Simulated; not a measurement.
# Simulated STM of Pt(110)-(1x3)-I, longbridge site

Aim: Tersoff-Hamann images and vacuum spectra of Pt(110)-(1x3)-I, longbridge site.

Calculated with an electronic-structure code; plane-wave DFT, PBE, built-in PAW, in the first sound run; inputs show where later runs differ.

## 1. The structure

The cell holds 16 atoms: 15 Pt and 1 I. Cell: a = 11.760 Å, b = 2.772 Å, c = 24.550 Å, α = 90.0°, β = 90.0°, γ = 90.0°. Vacuum lies along c.

## 2. Relaxing the slab

The structure is relaxed first, because levels and dipoles at a surface follow the positions of the outer atoms.

Input file input.yaml:

```yaml
crystal:
  lattice:
    - [11.76, 0.0, 0.0]
    - [0.0, 2.7718585823, 0.0]
    - [0.0, 0.0, 24.5495586338]
  atoms:
    - { symbol: Pt, position: [0.0, 0.0, 0.346238404] }
    - { symbol: Pt, position: [0.33333333, 0.0, 0.346238404] }
    - { symbol: Pt, position: [0.66666667, 0.0, 0.346238404] }
    - { symbol: Pt, position: [0.16666667, 0.5, 0.4026927506] }
    - { symbol: Pt, position: [0.5, 0.5, 0.4026927506] }
    - { symbol: Pt, position: [0.83333333, 0.5, 0.4026927506] }
    - { symbol: Pt, position: [0.0, 0.0, 0.4591470971] }
    - { symbol: Pt, position: [0.33333333, 0.0, 0.4591470971] }
    - { symbol: Pt, position: [0.66666667, 0.0, 0.4591470971] }
    - { symbol: Pt, position: [0.16666667, 0.5, 0.5156014437] }
    - { symbol: Pt, position: [0.5, 0.5, 0.5156014437] }
    - { symbol: Pt, position: [0.83333333, 0.5, 0.5156014437] }
    - { symbol: Pt, position: [0.0, 0.0, 0.5720557902] }
    - { symbol: Pt, position: [0.33333333, 0.0, 0.5720557902] }
    - { symbol: Pt, position: [0.66666667, 0.0, 0.5720557902] }
    - { symbol: I, position: [0.1666666667, 0.0, 0.653761596] }
kpoints:
  mp_grid: { grid: [3, 10, 1] }
hamiltonian:
  xc: pbe
scf:
  occupations: { method: fermi_dirac, width: 0.1 }
  convergence: { dr2_threshold: 1.0e-08 }
efield:
  axis: 3
  dipole_correction: true
  ramp_position: 0.97
  ramp_width: 0.06
relax:
  f_tol: 0.015
  max_steps: 90
  constraints: [{ sites: [0, 1, 2, 3, 4, 5] }]
output:
  write_potential: true
  write_density: true
  volumetric_format: npy
```

Started as:

```bash
$ dft run input.yaml --threads 4 --pin off --max-ram 12288MiB --backend cpu --events-out ev --progress --plain --runs-dir out
```

Numbers of over 12 decimals in the logs are rounded to 6 here.

What it wrote:

```text
Engine: dft, aarch64-unknown-linux-gnu
Pseudopotentials: kind: paw
Pseudopotential: Pt, paw, valence charge 18, recommended cutoff 420 eV (normal), Pt.paw
Pseudopotential: I, paw, valence charge 17, recommended cutoff 420 eV (normal), I.paw
Functional definition: PBE
  parameter kappa = 0.804
  parameter beta = 0.066725
  exchange = pbe_x(kappa = kappa, mu = beta*pi^2/3)
  correlation = pbe_c(beta = beta)
Crystal: 16 atoms, lattice volume = 800.243 Å³
Basis set: ecut = 420 eV, 15685 PW (Γ), exchange–correlation on 160×40×360 points (8 copies of the dense FFT grid, shifted against one another)
Bands: 173, of which v1, the nominal top of the filled ones, is band 144 counted from 1 (143 counted from 0)
Symmetry: 4 space group operations
Space group: Pmm2 (ITA 25), of the structure as read, at distance tolerance 9.3e-5 Å
k-points: 12 of 30
Non-local potential: Pt, projectors of the file, l = 0: 3, l = 1: 2, l = 2: 2, l = 3: 1
Non-local potential: I, projectors of the file, l = 0: 2, l = 1: 2, l = 2: 2, l = 3: 2
PAW form: soft (Blöchl's): semilocal exchange-correlation on the pseudo side does not see the compensation charge
PAW one-centre angular grid: Pt, 590 points (default); XC on 64 Gauss nodes
PAW one-centre angular grid: I, 590 points (default); XC on 64 Gauss nodes
Initial density: superposition of atomic densities (neutral atoms: chi_scale 0, normalization atom), corrected by the library's trained network
Initial wavefunctions: pseudopotential atomic-orbital guess
Functional: x = pbe(κ = 0.804, μ = 0.219515), c = pbe(β = 0.066725)
SCF iter   1: F=—  HF=-195351.318272 eV  |F-HF|=—  |Δ(HF+E_count)|=         —  Δρ=1.06e-2  dr2=8.64e0  ethr=1.77e-3  p=0.069 e·Å  D=1.57e-2 V/Å  ΔV_dip=-0.38 eV  dr2_dipole=2.05e0  V_vac-E_F(+/−)=4.53/4.92 eV  ⟨swp⟩=7.6  Hψ=8911  notcnv=0  defer=78
efield: sawtooth ramp at fractional position 0.9700 (set: `efield.ramp_position`, or a place that a band, a saddle search or an elastic batch's reference lends), width 0.0600; the density the first Hamiltonian is built on has a dipole p = 0.069 e·Å; the dipole correction subtracts the counter field D = 1.57e-2 V/Å, which shifts the + side's vacuum level by -0.38 eV against the − side's; the planar-averaged density in the ramp window peaks in size at 6.7e-6 e/Å³
preconditioner: auto → LDOS  [metal: Δε(μ)=0.009 eV  Ē_g=7.073 eV  σ=0.100 eV  W_gap=0.02  n_scr=126 (ndim 8)  ℏωp=16.4 eV  f_vac=0.618  D(μ)=26.21/eV (n_scr^D=172)  β→1.0]
SCF iter   2: F=—  HF=-195351.173437 eV  |F-HF|=—  |Δ(HF+E_count)|=   1.45e-1  Δρ=4.57e-3  dr2=2.17e-1  ethr=1.77e-3  p=0.138 e·Å  D=3.11e-2 V/Å  ΔV_dip=-0.76 eV  dr2_dipole=4.44e-3  V_vac-E_F(+/−)=4.49/5.26 eV  ⟨swp⟩=2.0  Hψ=2479  notcnv=0  defer=137
SCF iter   3: F=—  HF=-195351.174273 eV  |F-HF|=—  |Δ(HF+E_count)|=   8.36e-4  Δρ=2.46e-3  dr2=1.61e-1  ethr=7.54e-5  p=0.134 e·Å  D=3.04e-2 V/Å  ΔV_dip=-0.75 eV  dr2_dipole=6.11e-3  V_vac-E_F(+/−)=4.44/5.19 eV  ⟨swp⟩=2.2  Hψ=3424  notcnv=0  defer=144
SCF iter   4: F=—  HF=-195351.155879 eV  |F-HF|=—  |Δ(HF+E_count)|=   1.84e-2  Δρ=9.06e-4  dr2=1.40e-2  ethr=5.60e-5  p=0.140 e·Å  D=3.17e-2 V/Å  ΔV_dip=-0.78 eV  dr2_dipole=2.89e-5  V_vac-E_F(+/−)=4.48/5.26 eV  ⟨swp⟩=2.0  Hψ=2858  notcnv=0  defer=144
SCF iter   5: F=—  HF=-195351.155795 eV  |F-HF|=—  |Δ(HF+E_count)|=   8.38e-5  Δρ=3.93e-4  dr2=5.64e-3  ethr=4.89e-6  p=0.142 e·Å  D=3.20e-2 V/Å  ΔV_dip=-0.79 eV  dr2_dipole=4.33e-5  V_vac-E_F(+/−)=4.48/5.26 eV  ⟨swp⟩=2.0  Hψ=2911  notcnv=0  defer=144
SCF iter   6: F=—  HF=-195351.155539 eV  |F-HF|=—  |Δ(HF+E_count)|=   2.56e-4  Δρ=1.63e-4  dr2=6.46e-4  ethr=1.96e-6  p=0.142 e·Å  D=3.21e-2 V/Å  ΔV_dip=-0.79 eV  dr2_dipole=1.47e-6  V_vac-E_F(+/−)=4.48/5.27 eV  ⟨swp⟩=1.8  Hψ=2201  notcnv=0  defer=144
SCF iter   7: F=—  HF=-195351.155542 eV  |F-HF|=—  |Δ(HF+E_count)|=   2.89e-6  Δρ=6.26e-5  dr2=5.87e-5  ethr=2.25e-7  p=0.143 e·Å  D=3.23e-2 V/Å  ΔV_dip=-0.79 eV  dr2_dipole=9.95e-8  V_vac-E_F(+/−)=4.48/5.28 eV  ⟨swp⟩=2.0  Hψ=2708  notcnv=0  defer=144
SCF iter   8: F=—  HF=-195351.155563 eV  |F-HF|=—  |Δ(HF+E_count)|=   2.17e-5  Δρ=2.78e-5  dr2=1.45e-5  ethr=2.05e-8  p=0.143 e·Å  D=3.23e-2 V/Å  ΔV_dip=-0.79 eV  dr2_dipole=7.50e-9  V_vac-E_F(+/−)=4.48/5.28 eV  ⟨swp⟩=2.1  Hψ=2841  notcnv=0  defer=144
SCF iter   9: F=—  HF=-195351.154996 eV  |F-HF|=—  |Δ(HF+E_count)|=   5.68e-4  Δρ=1.28e-5  dr2=3.93e-6  ethr=5.06e-9  p=0.143 e·Å  D=3.23e-2 V/Å  ΔV_dip=-0.79 eV  dr2_dipole=2.99e-8  V_vac-E_F(+/−)=4.48/5.28 eV  ⟨swp⟩=2.0  Hψ=2858  notcnv=0  defer=142
SCF iter  10: F=—  HF=-195351.154995 eV  |F-HF|=—  |Δ(HF+E_count)|=   1.77e-7  Δρ=5.96e-6  dr2=5.07e-7  ethr=1.37e-9  p=0.143 e·Å  D=3.23e-2 V/Å  ΔV_dip=-0.79 eV  dr2_dipole=1.63e-10  V_vac-E_F(+/−)=4.48/5.28 eV  ⟨swp⟩=2.0  Hψ=2771  notcnv=0  defer=142
SCF iter  11: F=—  HF=-195351.154996 eV  |F-HF|=—  |Δ(HF+E_count)|=   1.10e-6  Δρ=1.96e-6  dr2=6.76e-8  ethr=1.77e-10  p=0.143 e·Å  D=3.23e-2 V/Å  ΔV_dip=-0.79 eV  dr2_dipole=1.42e-9  V_vac-E_F(+/−)=4.48/5.28 eV  ⟨swp⟩=2.0  Hψ=2895  notcnv=0  defer=142
SCF iter  12: F=—  HF=-195351.154997 eV  |F-HF|=—  |Δ(HF+E_count)|=   2.96e-7  Δρ=8.40e-7  dr2=1.78e-8  ethr=2.36e-11  p=0.143 e·Å  D=3.23e-2 V/Å  ΔV_dip=-0.79 eV  dr2_dipole=1.08e-9  V_vac-E_F(+/−)=4.48/5.28 eV  ⟨swp⟩=2.0  Hψ=2865  notcnv=0  defer=142
SCF iter  13: F=-195351.154997 eV  HF=-195351.154997 eV  |F-HF|=1.22e-8  |Δ(HF+E_count)|=   5.49e-8  Δρ=4.77e-7  dr2=5.03e-9  ethr=3.48e-12  p=0.143 e·Å  D=3.23e-2 V/Å  ΔV_dip=-0.79 eV  dr2_dipole=3.02e-10  V_vac-E_F(+/−)=4.48/5.28 eV  ⟨swp⟩=9.0  Hψ=12931  notcnv=0
SCF 1 converged in 13 iterations: F = -195351.154997 eV  dr2 = 5.03e-9
  greatest PAW one-centre occupation: 1.000 electrons in one spin orbital (limit 2), on the Pt atom at site 7 (counted from 0), in its partial waves of l = 0
relax step   1: F+E_penalty+E_count = -195351.15499683 eV  Δ(F+E_penalty+E_count) = +0.000e0 eV  max|allowed force component| = 1.243e0 eV/Å  Δτ_max = 0.0000 Å  (13 SCF iters, accepted)
Initial density: handed on by an earlier stage of this run
Initial wavefunctions: those handed on with the density
iter 1 solved again at ethr=4.12e-4 eV; its pass at ethr=3.10e-3 eV (dr2=1.18e0 eV) is discarded
SCF iter   1: F=—  HF=-195351.487388 eV  |F-HF|=—  |Δ(HF+E_count)|=         —  Δρ=8.78e-3  dr2=1.18e0  ethr=4.12e-4  p=0.143 e·Å  D=3.23e-2 V/Å  ΔV_dip=-0.79 eV  dr2_dipole=2.28e-1  V_vac-E_F(+/−)=4.49/5.28 eV  ⟨swp⟩=1.2  Hψ=7599  notcnv=0  defer=124
[...]
SCF iter   1: F=—  HF=-195351.466285 eV  |F-HF|=—  |Δ(HF+E_count)|=         —  Δρ=1.17e-3  dr2=1.87e-2  ethr=8.04e-5  p=0.173 e·Å  D=3.91e-2 V/Å  ΔV_dip=-0.96 eV  dr2_dipole=2.18e-4  V_vac-E_F(+/−)=4.35/5.31 eV  ⟨swp⟩=2.9  Hψ=3689  notcnv=0  defer=141
efield: sawtooth ramp at fractional position 0.9700 (set: `efield.ramp_position`, or a place that a band, a saddle search or an elastic batch's reference lends), width 0.0600; the density the first Hamiltonian is built on has a dipole p = 0.173 e·Å; the dipole correction subtracts the counter field D = 3.91e-2 V/Å, which shifts the + side's vacuum level by -0.96 eV against the − side's; the planar-averaged density in the ramp window peaks in size at 3.2e-6 e/Å³
preconditioner: auto → LDOS  [metal: Δε(μ)=0.011 eV  Ē_g=7.061 eV  σ=0.100 eV  W_gap=0.03  n_scr=126 (ndim 8)  ℏωp=16.4 eV  f_vac=0.616  D(μ)=26.74/eV (n_scr^D=180)  β→1.0]
SCF iter   2: F=—  HF=-195351.465446 eV  |F-HF|=—  |Δ(HF+E_count)|=   8.39e-4  Δρ=3.95e-4  dr2=2.00e-3  ethr=6.51e-6  p=0.173 e·Å  D=3.91e-2 V/Å  ΔV_dip=-0.96 eV  dr2_dipole=3.94e-5  V_vac-E_F(+/−)=4.35/5.31 eV  ⟨swp⟩=2.0  Hψ=3546  notcnv=0  defer=141
SCF iter   3: F=—  HF=-195351.465351 eV  |F-HF|=—  |Δ(HF+E_count)|=   9.50e-5  Δρ=3.07e-4  dr2=1.34e-3  ethr=6.98e-7  p=0.173 e·Å  D=3.91e-2 V/Å  ΔV_dip=-0.96 eV  dr2_dipole=4.14e-5  V_vac-E_F(+/−)=4.35/5.31 eV  ⟨swp⟩=2.3  Hψ=3203  notcnv=0  defer=141
SCF iter   4: F=—  HF=-195351.465119 eV  |F-HF|=—  |Δ(HF+E_count)|=   2.32e-4  Δρ=5.79e-5  dr2=6.25e-5  ethr=4.67e-7  p=0.173 e·Å  D=3.91e-2 V/Å  ΔV_dip=-0.96 eV  dr2_dipole=1.16e-6  V_vac-E_F(+/−)=4.35/5.31 eV  ⟨swp⟩=2.0  Hψ=3114  notcnv=0  defer=141
SCF iter   5: F=—  HF=-195351.465143 eV  |F-HF|=—  |Δ(HF+E_count)|=   2.41e-5  Δρ=3.57e-5  dr2=2.96e-5  ethr=2.18e-8  p=0.173 e·Å  D=3.91e-2 V/Å  ΔV_dip=-0.96 eV  dr2_dipole=4.92e-7  V_vac-E_F(+/−)=4.35/5.31 eV  ⟨swp⟩=3.1  Hψ=3735  notcnv=0  defer=141
SCF iter   6: F=—  HF=-195351.465169 eV  |F-HF|=—  |Δ(HF+E_count)|=   2.68e-5  Δρ=1.78e-5  dr2=7.54e-6  ethr=1.03e-8  p=0.173 e·Å  D=3.91e-2 V/Å  ΔV_dip=-0.96 eV  dr2_dipole=1.72e-7  V_vac-E_F(+/−)=4.35/5.31 eV  ⟨swp⟩=2.0  Hψ=2451  notcnv=0  defer=141
SCF iter   7: F=—  HF=-195351.464595 eV  |F-HF|=—  |Δ(HF+E_count)|=   5.74e-4  Δρ=5.38e-6  dr2=7.41e-7  ethr=2.63e-9  p=0.173 e·Å  D=3.91e-2 V/Å  ΔV_dip=-0.96 eV  dr2_dipole=1.18e-9  V_vac-E_F(+/−)=4.35/5.31 eV  ⟨swp⟩=2.1  Hψ=2644  notcnv=0  defer=141
SCF iter   8: F=—  HF=-195351.464596 eV  |F-HF|=—  |Δ(HF+E_count)|=   2.87e-7  Δρ=2.27e-6  dr2=8.24e-8  ethr=2.58e-10  p=0.173 e·Å  D=3.91e-2 V/Å  ΔV_dip=-0.96 eV  dr2_dipole=1.86e-9  V_vac-E_F(+/−)=4.35/5.31 eV  ⟨swp⟩=2.2  Hψ=2734  notcnv=0  defer=141
SCF iter   9: F=—  HF=-195351.464596 eV  |F-HF|=—  |Δ(HF+E_count)|=   1.37e-7  Δρ=8.47e-7  dr2=1.40e-8  ethr=2.87e-11  p=0.173 e·Å  D=3.91e-2 V/Å  ΔV_dip=-0.96 eV  dr2_dipole=3.88e-11  V_vac-E_F(+/−)=4.35/5.31 eV  ⟨swp⟩=2.1  Hψ=2975  notcnv=0  defer=141
SCF iter  10: F=-195351.464596 eV  HF=-195351.464596 eV  |F-HF|=8.67e-9  |Δ(HF+E_count)|=   1.95e-8  Δρ=4.94e-7  dr2=4.25e-9  ethr=3.48e-12  p=0.173 e·Å  D=3.91e-2 V/Å  ΔV_dip=-0.96 eV  dr2_dipole=4.67e-11  V_vac-E_F(+/−)=4.35/5.31 eV  ⟨swp⟩=9.0  Hψ=13147  notcnv=0
SCF 6 converged in 10 iterations: F = -195351.464596 eV  dr2 = 4.25e-9
relax step   6: F+E_penalty+E_count = -195351.46459579 eV  Δ(F+E_penalty+E_count) = -1.041e-3 eV  max|allowed force component| = 1.038e-2 eV/Å  Δτ_max = 0.0170 Å  (10 SCF iters, accepted)
NSCF: frozen V_eff on 12 k-points
the band table was solved once a step of the walk had ended and its energy, with any forces and stress, was formed, with the checks that follow a solve (9998 applications of the Hamiltonian). They found nothing against the state; the energy, forces and stress were not computed again (output.eigenvalues in the input reference)
SCF converged after 10 iterations
Free energy (F): -195351.464596 eV
Harris-Foulkes:  -195351.464596 eV  (|F-HF|=8.67e-9)
Internal energy: -195350.599953 eV  (E = F + TS)
E sigma→0 (E₀):  -195351.032274 eV
Entropy (-TS):   -0.864643 eV (-54.040 meV/atom)
Fermi energy:    3.663872 eV
Dipole field:    D = 0.039072 V/Å  (p = 0.172792 e·Å, saw-weighted, corrected)
Work function:   Φ+ = 4.3502 eV   Φ− = 5.3094 eV
Levels:          The Fermi level and band energies are counted from a zero that moves with the ramp; work functions are not
--- Per-component energies (eV) ---
  E_band       = -7578.311187
  E_kinetic    = 9738.755328
  E_local      = -460024.889969  (includes V_loc(G=0)·N_el)
  E_nonlocal   = 2913.119083
  E_hartree    = 224592.304005
  E_xc         = -4041.727135
  E_vxc        = -4652.766176  (∫ρ·V_xc dr)
  E_paw        = -146626.751991  (= ΣΔE_a)
  E_vpaw       = -4744.444775  (= ΣTr[D̂ρ^β])
  E_aug_tail   = 0.002987  (compensation charges beyond the density's cutoff)
  E_efield     = 0.003376  (sawtooth field / dipole correction)
  E_vefield    = 7.301067  (∫n·V_field dr)
  E_ewald      = 178098.584363
  E_smearing   = -0.864643  (= −TS)
  E_closure    = -0.000000  (closes the sum)
  Σ components = -195351.464596   (vs F -195351.464596, Δ=0.00e0)
--- Forces (eV/Å), atoms counted from 1 ---
  atom   1  Pt    -0.03006407     0.00000000     0.62543548
  atom   2  Pt     0.03006407     0.00000000     0.62543548
  atom   3  Pt     0.00000000     0.00000000     0.71155085
  atom   4  Pt     0.00000000     0.00000000    -0.91659102
  atom   5  Pt    -0.13658371     0.00000000    -0.52680850
  atom   6  Pt     0.13658371     0.00000000    -0.52680850
  atom   7  Pt     0.00271340     0.00000000     0.00077831
  atom   8  Pt    -0.00271340     0.00000000     0.00077831
  atom   9  Pt     0.00000000     0.00000000     0.01038435
  atom  10  Pt     0.00000000     0.00000000    -0.00485958
  atom  11  Pt    -0.00303305     0.00000000     0.00432870
  atom  12  Pt     0.00303305     0.00000000     0.00432870
  atom  13  Pt    -0.00718093     0.00000000    -0.00389679
  atom  14  Pt     0.00718093     0.00000000    -0.00389679
  atom  15  Pt     0.00000000     0.00000000    -0.00272353
  atom  16  I      0.00000000     0.00000000     0.00256222
  max |Σ_I F_I| component: 2.28e-6 eV/Å
--- Band table (eV; the first three rows and the last of 12) ---
  k-point 0: bands = [... 140 lower, 3.4471, 3.5072, 3.5090, 3.5819, 3.6024, 3.6558, 3.6704, 3.7521, ... 25 higher]
  k-point 1: bands = [... 140 lower, 3.3093, 3.3759, 3.4211, 3.4934, 3.5172, 3.5766, 3.6057, 3.6645, ... 25 higher]
  k-point 2: bands = [... 140 lower, 3.1491, 3.1996, 3.2568, 3.4266, 3.4815, 3.4925, 3.6261, 3.9194, ... 25 higher]
  k-point 11: bands = [... 140 lower, 3.9257, 3.9699, 4.1883, 4.2220, 4.9353, 5.6127, 5.6180, 5.7460, ... 25 higher]
--- Relaxed structure (6 steps of the walk, 6 accepted, 0 SCFs on fresh bases) ---
  F+E_penalty+E_count = -195351.46459579 eV   max|allowed force component| = 1.038e-2 eV/Å
  atoms:
    - { symbol: Pt, position: [1.6666666657894067e-9, 0.0, 0.346238404] }
    - { symbol: Pt, position: [0.333333, 0.0, 0.346238404] }
    - { symbol: Pt, position: [0.666667, 0.0, 0.346238404] }
    - { symbol: Pt, position: [0.166667, 0.500000, 0.402693] }
    - { symbol: Pt, position: [0.500000, 0.500000, 0.402693] }
    - { symbol: Pt, position: [0.833333, 0.500000, 0.402693] }
    - { symbol: Pt, position: [-0.00202874, 0.0, 0.461767] }
    - { symbol: Pt, position: [0.335362, 0.0, 0.461767] }
    - { symbol: Pt, position: [0.666667, 0.0, 0.460742] }
    - { symbol: Pt, position: [0.166667, 0.500000, 0.517715] }
    - { symbol: Pt, position: [0.494587, 0.500000, 0.525655] }
    - { symbol: Pt, position: [0.838746, 0.500000, 0.525655] }
    - { symbol: Pt, position: [0.00750883, 0.0, 0.578611] }
    - { symbol: Pt, position: [0.325825, 0.0, 0.578611] }
    - { symbol: Pt, position: [0.666667, 0.0, 0.571245] }
    - { symbol: I, position: [0.166667, 0.0, 0.657723] }
```

It took 6.5 min on 4 threads of Arm Neoverse V1, shared host; peak memory 3.1 GiB.

Relaxation path:

```
step  energy less that of the first step (eV)  largest force component (eV/Å)
   1                                   0.0000                          1.2431
   2                                  -0.2670                          0.3172
   3                                  -0.2978                          0.2082
   4                                  -0.3079                          0.0559
   5                                  -0.3086                          0.0662
   6                                  -0.3096                          0.0104
```

Forces are held to the 4 operations that the run works with; a distortion that breaks them can't arise in this run.

The atoms that moved most (Å):

```
atom      dx     dy     dz  length
Pt12   0.064  0.000  0.247   0.255
Pt11  -0.064  0.000  0.247   0.255
Pt13   0.088  0.000  0.161   0.184
Pt14  -0.088  0.000  0.161   0.184
 I16   0.000  0.000  0.097   0.097
 Pt8   0.024  0.000  0.064   0.069
 Pt7  -0.024  0.000  0.064   0.069
Pt10   0.000  0.000  0.052   0.052
```

This step gave:

- energy at zero smearing: -195351.0323 eV
- work function, upper face: 4.350 eV
- work function, lower face: 5.309 eV
- dipole along the normal: 0.1728 e·Å
- step between the vacuum levels: -0.9592 eV

The relaxation took 6 steps and lowered the energy by 0.31 eV; the largest force on the free atoms ends at 0.010 eV/Å.

The work function of the upper face is 4.35 eV.

(Continued in part 2 of 3.)

[Logs are printed without paths, hosts, clocks, repeated set-up lines and the standing remarks that a program may print on its own settings, such as how far it seeks lower states.]

[Hosts, paths, dates, database ids (printed as entryN), source tags and the programs' standing remarks are cut or masked in the printed files.]
